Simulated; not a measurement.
# CaO/NaH: short-period superlattices, part 3 of 5

How do the layer thicknesses change the gap of CaO/NaH? The crystals are CaO rock salt(001) and NaH rock salt(001), on a common net of side 3.419 Å (+0.1 % and -0.1 % against typed lattice constants near PBE's). Layer spacings come from each crystal relaxed along the normal on that net, and the joins take the mean spacing. The stacks are then relaxed. The first steps treat the bulk crystals alone. LDA has lattice constants of its own, so the true strain differs.

LDA DFT, plane waves, PAW files (the session's first sound run).

So far, gap on path (eV): step 3 (the bulk crystal and its band edges, strain 0.0011, crystal CaO rock salt(001)) 3.32; step 5 (the bulk crystal and its band edges, strain -0.001, crystal NaH rock salt(001)) 3.45.

### 7. Band edges of the superlattice, atomic layers of each crystal 4×4

The band edges of this cell are searched, off the mesh as well. The next step's energy window follows from its gap.

input.yaml

```yaml
crystal:
  lattice:
    - [3.419, 0.0, 0.0]
    - [0.0, 3.419, 0.0]
    - [0.0, 0.0, 18.5430846774]
  atoms:
    - { symbol: O, position: [0.0, 0.0, 0.0013421842] }
    - { symbol: Ca, position: [0.5, 0.5, 0.0012283451] }
    - { symbol: O, position: [0.5, 0.5, 0.1250700373] }
    - { symbol: Ca, position: [0.0, 0.0, 0.1253051488] }
    - { symbol: O, position: [0.0, 0.0, 0.2510512658] }
    - { symbol: Ca, position: [0.5, 0.5, 0.2508161543] }
    - { symbol: O, position: [0.5, 0.5, 0.3747791189] }
    - { symbol: Ca, position: [0.0, 0.0, 0.374892958] }
    - { symbol: H, position: [0.0, 0.0, 0.5024945193] }
    - { symbol: Na, position: [0.5, 0.5, 0.5008662988] }
    - { symbol: H, position: [0.5, 0.5, 0.6256143313] }
    - { symbol: Na, position: [0.0, 0.0, 0.6261437369] }
    - { symbol: H, position: [0.0, 0.0, 0.7505069718] }
    - { symbol: Na, position: [0.5, 0.5, 0.7499775662] }
    - { symbol: H, position: [0.5, 0.5, 0.8736267838] }
    - { symbol: Na, position: [0.0, 0.0, 0.8752550043] }
kpoints:
  mp_grid: { grid: [8, 8, 2] }
  band_path: { path: [VBM, CBM], npoints: 24 }
scf:
  occupations: { method: fixed }
  max_iter: 120
hamiltonian:
  xc: lda
output:
  eigenvalues: true
  write_potential: true
  write_density: true
  volumetric_format: npy
  elf: true
```

Launch:

```
$ dft run input.yaml --threads 4 --pin off --max-ram 10240MiB --backend cpu --events-out ev --progress --plain --runs-dir out
```

Numbers of over 12 decimals in the logs are rounded to 6 here.

Output:

```text
[...]
Crystal: 16 atoms, lattice volume = 216.761 Å³
Basis set: ecut = 420 eV, 4233 PW (Γ)
Bands: 68, of which v1, the nominal top of the filled ones, is band 52 counted from 1 (51 counted from 0)
Symmetry: 16 space group operations
[...]
k-points: 30 of 128
[...]
SCF iter   1: F=—  HF=-15256.983828 eV  |F-HF|=—  |Δ(HF+E_count)|=         —  Δρ=1.46e-2  dr2=4.91e-1  ethr=1.77e-3  ⟨swp⟩=5.3  Hψ=7663  notcnv=0  defer=378
[...]
SCF iter   8: F=-15256.828183 eV  HF=-15256.828183 eV  |F-HF|=1.68e-9  |Δ(HF+E_count)|=   1.67e-7  Δρ=4.56e-6  dr2=3.74e-8  ethr=9.62e-11  ⟨swp⟩=13.5  Hψ=11241  notcnv=0
SCF 1 converged in 8 iterations: F = -15256.828183 eV  dr2 = 3.74e-8
[...]
SCF converged after 8 iterations
Free energy (F): -15256.828183 eV
[...]
Internal energy: -15256.828183 eV  (E = F + TS)
E sigma→0 (E₀):  -15256.828183 eV
Fermi energy:    4.263353 eV
[...]
--- Band table (eV; the first three rows and the last of 30) ---
  k-point 0: bands = [... 48 lower, 4.0038, 4.0887, 4.0887, 4.2634, 7.6840, 8.2673, 8.8908, 9.1690, ... 12 higher]
  k-point 1: bands = [... 48 lower, 4.0040, 4.0380, 4.0887, 4.0887, 7.6840, 8.2673, 9.0537, 9.1690, ... 12 higher]
  k-point 2: bands = [... 48 lower, 3.7994, 3.8515, 3.9228, 4.2394, 8.1134, 8.6523, 9.2425, 9.4700, ... 12 higher]
  k-point 29: bands = [... 48 lower, 4.0885, 4.0885, 4.2308, 4.2308, 7.8975, 7.8975, 8.4957, 8.4957, ... 12 higher]
```

Run time: 29 s. Hardware: 4 threads of Arm Neoverse V1, shared host; peak memory 0.82 GiB; 1.9 min of CPU time.

Numbers from this step:

```yaml
gap_on_the_k_mesh: 3.421 eV
gap_on_path: 3.421 eV, by band count; negative where bands overlap
edge_places_on_path: 0, 0 1/A along the path
```

Electronic bands along the path, in eV, zero at the Fermi level (highest filled level under fixed occupations); v1 is the highest filled band, c1 the lowest empty one:

```
  point     v4     v3     v2    v1    c1    c2    c3    c4
    VBM  -0.26  -0.17  -0.17  0.00  3.42  4.00  4.63  4.91
halfway  -0.26  -0.17  -0.17  0.00  3.42  4.00  4.63  4.91
    CBM  -0.26  -0.17  -0.17  0.00  3.42  4.00  4.63  4.91
```

ELF in the ca plane at fractional y = 0.000, with atoms of O and Ca and H and Na within 0.2 Å of it. It is the smooth field of the valence electrons, not physical close to the nuclei.

Ten even steps from '0' (0.22 × 1e-1) to '9' (9.99 × 1e-1), each cell a mean:
```
67428886177674288861699950545318999505452277
77305762057773057630599940133017999401330167
43100100023431001000155410000003564100000023
00000000000000000000000000000000000000000000
11000000001110000000012100000001221000000001
65201330036652023300378730010005887200100146
77316884167773178850699950355118999503541167
47438786176474387871799950534318999505343276
```
Columns run along c (18.5 Å), rows up along a (3.4 Å). Atoms in or near the plane, at fractional coordinates: O at (0.00, 0.00), Ca at (0.13, 0.00), O at (0.25, 0.00), Ca at (0.37, 0.00), H at (0.50, 0.00), Na at (0.63, 0.00), H at (0.75, 0.00), Na at (0.88, 0.00).

Valence density in the ca plane at fractional y = 0.000, with atoms of O and Ca and H and Na within 0.2 Å of it. It is the smooth field of the valence electrons, not physical close to the nuclei.

Values in units of 1e0 e/Å³, 5 rows by 16 columns, each cell a mean:
```
2.0 1.6 2.3 1.3 2.0 1.6 2.3 0.2 0.4 1.7 3.4 0.2 0.3 1.9 3.3 1.2
0.2 0.2 0.2 0.2 0.2 0.2 0.2 0.1 0.1 0.1 0.1 0.1 0.1 0.1 0.1 0.1
0.1 0.1 0.1 0.1 0.1 0.1 0.1 0.0 0.0 0.0 0.0 0.0 0.0 0.0 0.0 0.1
0.4 0.3 0.5 0.3 0.4 0.3 0.5 0.1 0.1 0.1 0.2 0.1 0.1 0.1 0.2 0.3
2.9 2.2 3.1 1.8 2.9 2.2 3.1 0.3 0.5 2.9 5.7 0.3 0.5 3.2 5.5 1.7
```
Columns run along c (18.5 Å), rows up along a (3.4 Å). Atoms in or near the plane, at fractional coordinates: O at (0.00, 0.00), Ca at (0.13, 0.00), O at (0.25, 0.00), Ca at (0.37, 0.00), H at (0.50, 0.00), Na at (0.63, 0.00), H at (0.75, 0.00), Na at (0.88, 0.00).

Electrostatic potential energy in the ca plane at fractional y = 0.000, with atoms of O and Ca and H and Na within 0.2 Å of it. With pseudopotentials it is smooth inside the atoms' cores, unlike the true potential.

Ten even steps from '0' (-53 eV) to '9' (9 eV), each cell a mean:
```
26983016984269730169986999502799869995128994
89997568998899975689999999877999999998789999
99999889999999998899999999999999999999999999
99999999999999999999999999999999999999999999
99999999999999999999999999999999999999999999
99998789999999987899999999989999999999899999
58985237996589852379999999745899999997458997
15972005982159720058963899401799638984017983
```
Columns run along c (18.5 Å; values clipped at the 3rd and 97th percentile), rows up along a (3.4 Å). Atoms in or near the plane, at fractional coordinates: O at (0.00, 0.00), Ca at (0.13, 0.00), O at (0.25, 0.00), Ca at (0.37, 0.00), H at (0.50, 0.00), Na at (0.63, 0.00), H at (0.75, 0.00), Na at (0.88, 0.00).

The searched edges give 3.42 eV, as on the mesh.

### 8. Minibands and complex bands along the stacking, atomic layers of each crystal 4×4, gap between the searched band edges 3.42063 eV

This step: LDA DFT, plane waves, PAW files; complex bands by layer matching along the plane's normal.

The whole cell is now the period, so open channels are minibands and Im kz is the decay through the stack.

input.yaml, as its differences from that of step 7:

```diff
@@ -24,3 +24,2 @@
   mp_grid: { grid: [8, 8, 2] }
-  band_path: { path: [VBM, CBM], npoints: 24 }
 scf:
@@ -32,5 +31,6 @@
   eigenvalues: true
-  write_potential: true
-  write_density: true
-  volumetric_format: npy
-  elf: true
+  transmission:
+    leads: [[0, 0]]
+    kpoints: [[0.0, 0.0], [0.5, 0.0]]
+    e_range: [-1.5, 4.92]
+    de: 0.09
```

Output:

```text
[...]
Crystal: 16 atoms, lattice volume = 216.761 Å³
Basis set: ecut = 420 eV, 4233 PW (Γ)
Bands: 68, of which v1, the nominal top of the filled ones, is band 52 counted from 1 (51 counted from 0)
Symmetry: 16 space group operations
[...]
k-points: 30 of 128
[...]
SCF iter   1: F=—  HF=-15256.983828 eV  |F-HF|=—  |Δ(HF+E_count)|=         —  Δρ=1.46e-2  dr2=4.91e-1  ethr=1.77e-3  ⟨swp⟩=5.3  Hψ=7663  notcnv=0  defer=378
[...]
SCF iter   8: F=-15256.828183 eV  HF=-15256.828183 eV  |F-HF|=1.68e-9  |Δ(HF+E_count)|=   1.67e-7  Δρ=4.56e-6  dr2=3.74e-8  ethr=9.62e-11  ⟨swp⟩=13.5  Hψ=11241  notcnv=0
SCF 1 converged in 8 iterations: F = -15256.828183 eV  dr2 = 3.74e-8
[...]
transmission: 29 of 58 steps passed
transmission: 58 of 58 steps passed
SCF converged after 8 iterations
Free energy (F): -15256.828183 eV
[...]
Internal energy: -15256.828183 eV  (E = F + TS)
E sigma→0 (E₀):  -15256.828183 eV
Fermi energy:    4.263353 eV
[...]
--- Band table (eV; the first three rows and the last of 30) ---
  k-point 0: bands = [... 48 lower, 4.0038, 4.0887, 4.0887, 4.2634, 7.6840, 8.2673, 8.8908, 9.1690, ... 12 higher]
  k-point 1: bands = [... 48 lower, 4.0040, 4.0380, 4.0887, 4.0887, 7.6840, 8.2673, 9.0537, 9.1690, ... 12 higher]
  k-point 2: bands = [... 48 lower, 3.7994, 3.8515, 3.9228, 4.2394, 8.1134, 8.6523, 9.2425, 9.4700, ... 12 higher]
  k-point 29: bands = [... 48 lower, 4.0885, 4.0885, 4.2308, 4.2308, 7.8975, 7.8975, 8.4957, 8.4957, ... 12 higher]
--- Transmission ---
  basis      : 101 plane waves across, 29 finite elements along
  points     : 2, as listed
  energies   : 72 from -1.500000 to 4.890000 eV about the Fermi level, 0.090000 eV apart; the leads are filled to 1.710313 eV, and channels, transmission and decay are at 1.740000 eV
  crystal 0  : Ca4O4Na4H4, at the sites [0, 0], period 18.5431 Å: whole cells are its period
    offset         : up to 0.0000 Å between an atom of the period and one for which it stands
    channels       : 0.000000e0 a spin
    conductance    : none, the energies end too early or step too widely for 300 K: set another output.transmission.e_range or a lower de, or, where they end at an eighth of basis.ecutwfc, a higher one
    slowest decay  : 0.3099 /Å at (0.0000, 0.0000)
```

Elapsed: 19 s, on 4 threads; peak memory 0.74 GiB; 55 s of CPU time.

This step gave:

```
decay constant at the filling level, zone centre          : 0.3099 Å⁻¹
decay constant at the filling level, slowest listed point : 0.3099 Å⁻¹
```

Lower lead, k parallel (0, 0); values up to 0.9719 1/Å, a degenerate pair printed once or twice; energies at which all values exceed this have no row. Im kz of the slowest decaying states against energy, zero at the highest filled level on the SCF mesh:

```
energy (eV)  decay 1 (Å⁻¹)  decay 2 (Å⁻¹)  decay 3 (Å⁻¹)  decay 4 (Å⁻¹)
    -1.5000          0.131          0.533              -              -
    -1.2300         0.0593          0.672              -              -
    -0.9600          0.724              -              -              -
    -0.7800         0.0193          0.745              -              -
    -0.5100          0.767          0.925              -              -
    -0.2400         0.0103          0.782              -              -
     0.0300         0.0558          0.792              -              -
     0.2100          0.141          0.797              -              -
     0.4800          0.203          0.802              -              -
     0.7500          0.242          0.805              -              -
     1.0200          0.270          0.806              -              -
     1.2900          0.289          0.806              -              -
     1.4700          0.299          0.805              -              -
     1.7400          0.310          0.803              -              -
     2.0100          0.316          0.800              -              -
     2.2800          0.318          0.796              -              -
     2.4600          0.318          0.792          0.949              -
     2.7300          0.314          0.787          0.890              -
     3.0000          0.305          0.780          0.818              -
     3.2700          0.293          0.711          0.773              -
     3.5400          0.275          0.637          0.765              -
     3.7200          0.259          0.633          0.760              -
     3.9900          0.228          0.462          0.750              -
     4.2600          0.183          0.590          0.740              -
     4.5300          0.101          0.582          0.730          0.937
     4.7100          0.547          0.723          0.910              -
```

Lower lead, k parallel (0.5, 0); values up to 0.9719 1/Å, a degenerate pair printed once or twice; energies at which all values exceed this have no row. Table of Im kz of the slowest decaying states by energy, zero at the highest filled level on the SCF mesh:

| energy (eV) | decay 1 (Å⁻¹) | decay 2 (Å⁻¹) | decay 3 (Å⁻¹) |
| --- | --- | --- | --- |
| -1.50 | 0.327 | 0.327 | - |
| -1.32 | 0.116 | 0.116 | - |
| -1.05 | - | - | - |
| -0.87 | - | - | - |
| -0.60 | 0.263 | 0.263 | - |
| -0.42 | 0.318 | - | - |
| -0.15 | 0.369 | - | - |
| 0.03 | 0.391 | - | - |
| 0.30 | 0.415 | - | - |
| 0.48 | 0.427 | - | - |
| 0.66 | 0.435 | - | - |
| 0.93 | 0.443 | - | - |
| 1.11 | 0.446 | - | - |
| 1.38 | 0.447 | - | - |
| 1.56 | 0.445 | - | - |
| 1.83 | 0.440 | - | - |
| 2.01 | 0.434 | - | - |
| 2.28 | 0.423 | - | - |
| 2.46 | 0.414 | - | - |
| 2.73 | 0.396 | - | - |
| 2.91 | 0.381 | - | - |
| 3.09 | 0.364 | 0.364 | - |
| 3.36 | 0.330 | - | - |
| 3.54 | 0.301 | - | - |
| 3.81 | 0.226 | 0.226 | - |
| 3.99 | 0.116 | - | - |
| 4.26 | 0.217 | - | - |
| 4.44 | 0.217 | 0.970 | - |
| 4.71 | 0.181 | 0.181 | 0.948 |
| 4.89 | 0.0722 | 0.0722 | 0.933 |

At the listed wavevectors the last open channel is at -0.06 eV and the next at +4.71 eV on the grid, wider than the gap, since narrow bands can fall between grid energies. At +1.74 eV, the grid energy nearest the filling level (the middle of the gap on the SCF mesh), the slowest state at the listed wavevectors decays with κ = 0.310 Å⁻¹, its amplitude falling by e over 3.2 Å.

### 9. Relaxing the interfaces, stack CaO 4 / NaH 2, atomic layers of each crystal 4×2

This step: LDA DFT, plane waves, PAW files.

System of this step: CaO (4) / NaH (2). The cell holds 12 atoms: 4 O, 4 Ca, 2 H and 2 Na. Cell: a = 3.419 Å, b = 3.419 Å, c = 13.921 Å, α = 90.0°, β = 90.0°, γ = 90.0°. Regions: 0: CaO, 8 atoms (4 O and 4 Ca); 1: NaH, 4 atoms (2 H and 2 Na). The structure's axis is c.

The stack is relaxed at a fixed cell, since the spacings at the joins were only estimated. The total length stays as laid.

input.yaml

```yaml
crystal:
  lattice:
    - [3.419, 0.0, 0.0]
    - [0.0, 3.419, 0.0]
    - [0.0, 0.0, 13.9211751208]
  atoms:
    - { symbol: O, position: [0.0, 0.0, 0.0] }
    - { symbol: Ca, position: [0.5, 0.5, 0.0] }
    - { symbol: O, position: [0.5, 0.5, 0.1669985738] }
    - { symbol: Ca, position: [0.0, 0.0, 0.1669985738] }
    - { symbol: O, position: [0.0, 0.0, 0.3339971476] }
    - { symbol: Ca, position: [0.5, 0.5, 0.3339971476] }
    - { symbol: O, position: [0.5, 0.5, 0.5009957215] }
    - { symbol: Ca, position: [0.0, 0.0, 0.5009957215] }
    - { symbol: H, position: [0.0, 0.0, 0.6674964345] }
    - { symbol: Na, position: [0.5, 0.5, 0.6674964345] }
    - { symbol: H, position: [0.5, 0.5, 0.8334992869] }
    - { symbol: Na, position: [0.0, 0.0, 0.8334992869] }
kpoints:
  mp_grid: { grid: [8, 8, 2] }
scf:
  occupations: { method: fixed }
  max_iter: 120
hamiltonian:
  xc: lda
output:
  eigenvalues: false
  forces: true
relax:
  f_tol: 0.02
  max_steps: 40
```

Output:

```text
[...]
Crystal: 12 atoms, lattice volume = 162.732 Å³
Basis set: ecut = 420 eV, 3195 PW (Γ)
Bands: 54, of which v1, the nominal top of the filled ones, is band 42 counted from 1 (41 counted from 0)
Symmetry: 16 space group operations
[...]
k-points: 30 of 128
[...]
SCF iter   1: F=—  HF=-12291.584309 eV  |F-HF|=—  |Δ(HF+E_count)|=         —  Δρ=1.52e-2  dr2=4.13e-1  ethr=1.77e-3  ⟨swp⟩=5.3  Hψ=6145  notcnv=0  defer=268
[...]
SCF iter   7: F=-12291.461071 eV  HF=-12291.461071 eV  |F-HF|=1.08e-8  |Δ(HF+E_count)|=   1.86e-6  Δρ=2.56e-5  dr2=8.99e-7  ethr=1.19e-8  ⟨swp⟩=3.9  Hψ=4292  notcnv=0
SCF 1 converged in 7 iterations: F = -12291.461071 eV  dr2 = 8.99e-7
[...]
relax step   1: F+E_penalty+E_count = -12291.46107143 eV  Δ(F+E_penalty+E_count) = +0.000e0 eV  max|allowed force component| = 1.837e-1 eV/Å  Δτ_max = 0.0000 Å  (7 SCF iters, dr2 threshold 1.00e-5 eV, accepted)
[...]
SCF iter   6: F=-12291.445743 eV  HF=-12291.445744 eV  |F-HF|=1.24e-6  |Δ(HF+E_count)|=   7.20e-8  Δρ=3.30e-5  dr2=1.63e-6  ethr=2.51e-9  ⟨swp⟩=4.0  Hψ=4490  notcnv=0
SCF 2 converged in 6 iterations: F = -12291.445743 eV  dr2 = 1.63e-6
relax step   2: F+E_penalty+E_count = -12291.44574294 eV  Δ(F+E_penalty+E_count) = +1.533e-2 eV  max|allowed force component| = 2.875e-1 eV/Å  Δτ_max = 0.1001 Å  (6 SCF iters, dr2 threshold 2.11e-6 eV, rejected (line search))
SCF iter   1: F=—  HF=-12291.477849 eV  |F-HF|=—  |Δ(HF+E_count)|=         —  Δρ=3.01e-3  dr2=2.28e-2  ethr=2.84e-4  ⟨swp⟩=3.5  Hψ=2524  notcnv=0  defer=119
[...]
SCF iter   7: F=-12291.470422 eV  HF=-12291.470422 eV  |F-HF|=3.20e-8  |Δ(HF+E_count)|=   6.16e-8  Δρ=6.03e-6  dr2=5.81e-8  ethr=1.19e-10  ⟨swp⟩=3.0  Hψ=5146  notcnv=0
SCF 3 converged in 7 iterations: F = -12291.470422 eV  dr2 = 5.81e-8
relax step   3: F+E_penalty+E_count = -12291.47042169 eV  Δ(F+E_penalty+E_count) = -9.350e-3 eV  max|allowed force component| = 9.349e-2 eV/Å  Δτ_max = 0.0262 Å  (7 SCF iters, accepted)
[...]
relax step   4: F+E_penalty+E_count = -12291.47070843 eV  Δ(F+E_penalty+E_count) = -2.867e-4 eV  max|allowed force component| = 7.592e-2 eV/Å  Δτ_max = 0.0165 Å  (5 SCF iters, dr2 threshold 5.46e-7 eV, accepted)
[...]
relax step   5: F+E_penalty+E_count = -12291.47173198 eV  Δ(F+E_penalty+E_count) = -1.024e-3 eV  max|allowed force component| = 3.535e-3 eV/Å  Δτ_max = 0.0051 Å  (5 SCF iters, dr2 threshold 1.49e-6 eV, accepted)
[...]
SCF iter   2: F=-12291.471732 eV  HF=-12291.471732 eV  |F-HF|=2.08e-8  |Δ(HF+E_count)|=   2.27e-8  Δρ=5.54e-6  dr2=6.42e-8  ethr=1.19e-10  ⟨swp⟩=2.1  Hψ=4491  notcnv=0
SCF 6 converged in 2 iterations: F = -12291.471732 eV  dr2 = 6.42e-8
relax step   6: F+E_penalty+E_count = -12291.47173201 eV  Δ(F+E_penalty+E_count) = -2.359e-8 eV  max|allowed force component| = 3.512e-3 eV/Å  Δτ_max = 0.0000 Å  (2 SCF iters, accepted)
SCF converged after 2 iterations
Free energy (F): -12291.471732 eV
[...]
Internal energy: -12291.471732 eV  (E = F + TS)
E sigma→0 (E₀):  -12291.471732 eV
Fermi energy:    5.383426 eV
[...]
--- Forces (eV/Å), atoms counted from 1 ---
  atom   1  O      0.00000000     0.00000000    -0.00060878
  atom   2  Ca    -0.00000000    -0.00000000    -0.00288334
  atom   3  O      0.00000000     0.00000000    -0.00236710
  atom   4  Ca     0.00000000     0.00000000     0.00351156
  atom   5  O      0.00000000     0.00000000     0.00236710
  atom   6  Ca     0.00000000     0.00000000    -0.00351156
  atom   7  O      0.00000000     0.00000000     0.00060878
  atom   8  Ca    -0.00000000    -0.00000000     0.00288334
  atom   9  H      0.00000000     0.00000000     0.00066241
  atom  10  Na     0.00000000     0.00000000    -0.00326225
  atom  11  H      0.00000000     0.00000000    -0.00066241
  atom  12  Na     0.00000000     0.00000000     0.00326225
  max |Σ_I F_I| component: 1.05e-24 eV/Å
--- Relaxed structure (6 steps of the walk, 5 accepted, 0 SCFs on fresh bases) ---
  F+E_penalty+E_count = -12291.47173201 eV   max|allowed force component| = 3.512e-3 eV/Å
  atoms:
    - { symbol: O, position: [0, 0, 0.00187585] }
    - { symbol: Ca, position: [0.5, 0.5, 0.00167881] }
    - { symbol: O, position: [0.5, 0.5, 0.166623] }
    - { symbol: Ca, position: [0, 0, 0.166956] }
    - { symbol: O, position: [0, 0, 0.334373] }
    - { symbol: Ca, position: [0.5, 0.5, 0.334039] }
    - { symbol: O, position: [0.5, 0.5, 0.499120] }
    - { symbol: Ca, position: [0, 0, 0.499317] }
    - { symbol: H, position: [0, 0, 0.669253] }
    - { symbol: Na, position: [0.5, 0.5, 0.666823] }
    - { symbol: H, position: [0.5, 0.5, 0.831743] }
    - { symbol: Na, position: [0, 0, 0.834172] }
[...]
```

Run time: 13 s. Hardware: 4 threads; peak memory 0.57 GiB.

The steps of the relaxation:

```
step  energy less that of the first step (eV)  largest force component (eV/Å)
   1                                   0.0000                          0.1837
   2                                   0.0153                          0.2875
   3                                  -0.0094                          0.0935
   4                                  -0.0096                          0.0759
   5                                  -0.0107                          0.0035
   6                                  -0.0107                          0.0035
```

Relaxation step 2 was tried and not accepted.

The run keeps the 16 symmetry operations that it works with, so distortions that break them were not tested.

The atoms that moved most (Å):

```csv
atom,dx,dy,dz,length
O7,0.000,0.000,-0.026,0.026
O1,0.000,0.000,0.026,0.026
H9,0.000,0.000,0.024,0.024
H11,0.000,0.000,-0.024,0.024
Ca8,0.000,0.000,-0.023,0.023
Ca2,0.000,0.000,0.023,0.023
Na12,0.000,0.000,0.009,0.009
Na10,0.000,0.000,-0.009,0.009
```

The relaxed structure:

```cif
data_structure
_symmetry_space_group_name_H-M 'P 1'
_symmetry_Int_Tables_number 1
_cell_length_a 3.4190
_cell_length_b 3.4190
_cell_length_c 13.9212
_cell_angle_alpha 90.000
_cell_angle_beta 90.000
_cell_angle_gamma 90.000
_cell_volume 162.73
loop_
_atom_site_label
_atom_site_type_symbol
_atom_site_fract_x
_atom_site_fract_y
_atom_site_fract_z
_atom_site_occupancy
O1 O 0.00000 0.00000 0.00188 1
Ca2 Ca 0.50000 0.50000 0.00168 1
O3 O 0.50000 0.50000 0.16662 1
Ca4 Ca 0.00000 0.00000 0.16696 1
O5 O 0.00000 0.00000 0.33437 1
Ca6 Ca 0.50000 0.50000 0.33404 1
O7 O 0.50000 0.50000 0.49912 1
Ca8 Ca 0.00000 0.00000 0.49932 1
H9 H 0.00000 0.00000 0.66925 1
Na10 Na 0.50000 0.50000 0.66682 1
H11 H 0.50000 0.50000 0.83174 1
Na12 Na 0.00000 0.00000 0.83417 1
```

Numbers from this step:

- free energy: -12291.4717 eV
- Fermi energy: 5.383 eV

The largest force component on a free atom ends at 0.0035 eV/Å.

(Part 3 of 5 ends here.)

[Logs are printed without paths, hosts, clocks, repeated set-up lines and the standing remarks that a program may print on its own settings, such as how far it seeks lower states.]

[Hosts, paths, dates, database ids (printed as entryN), source tags and the programs' standing remarks are cut or masked in the printed files.]
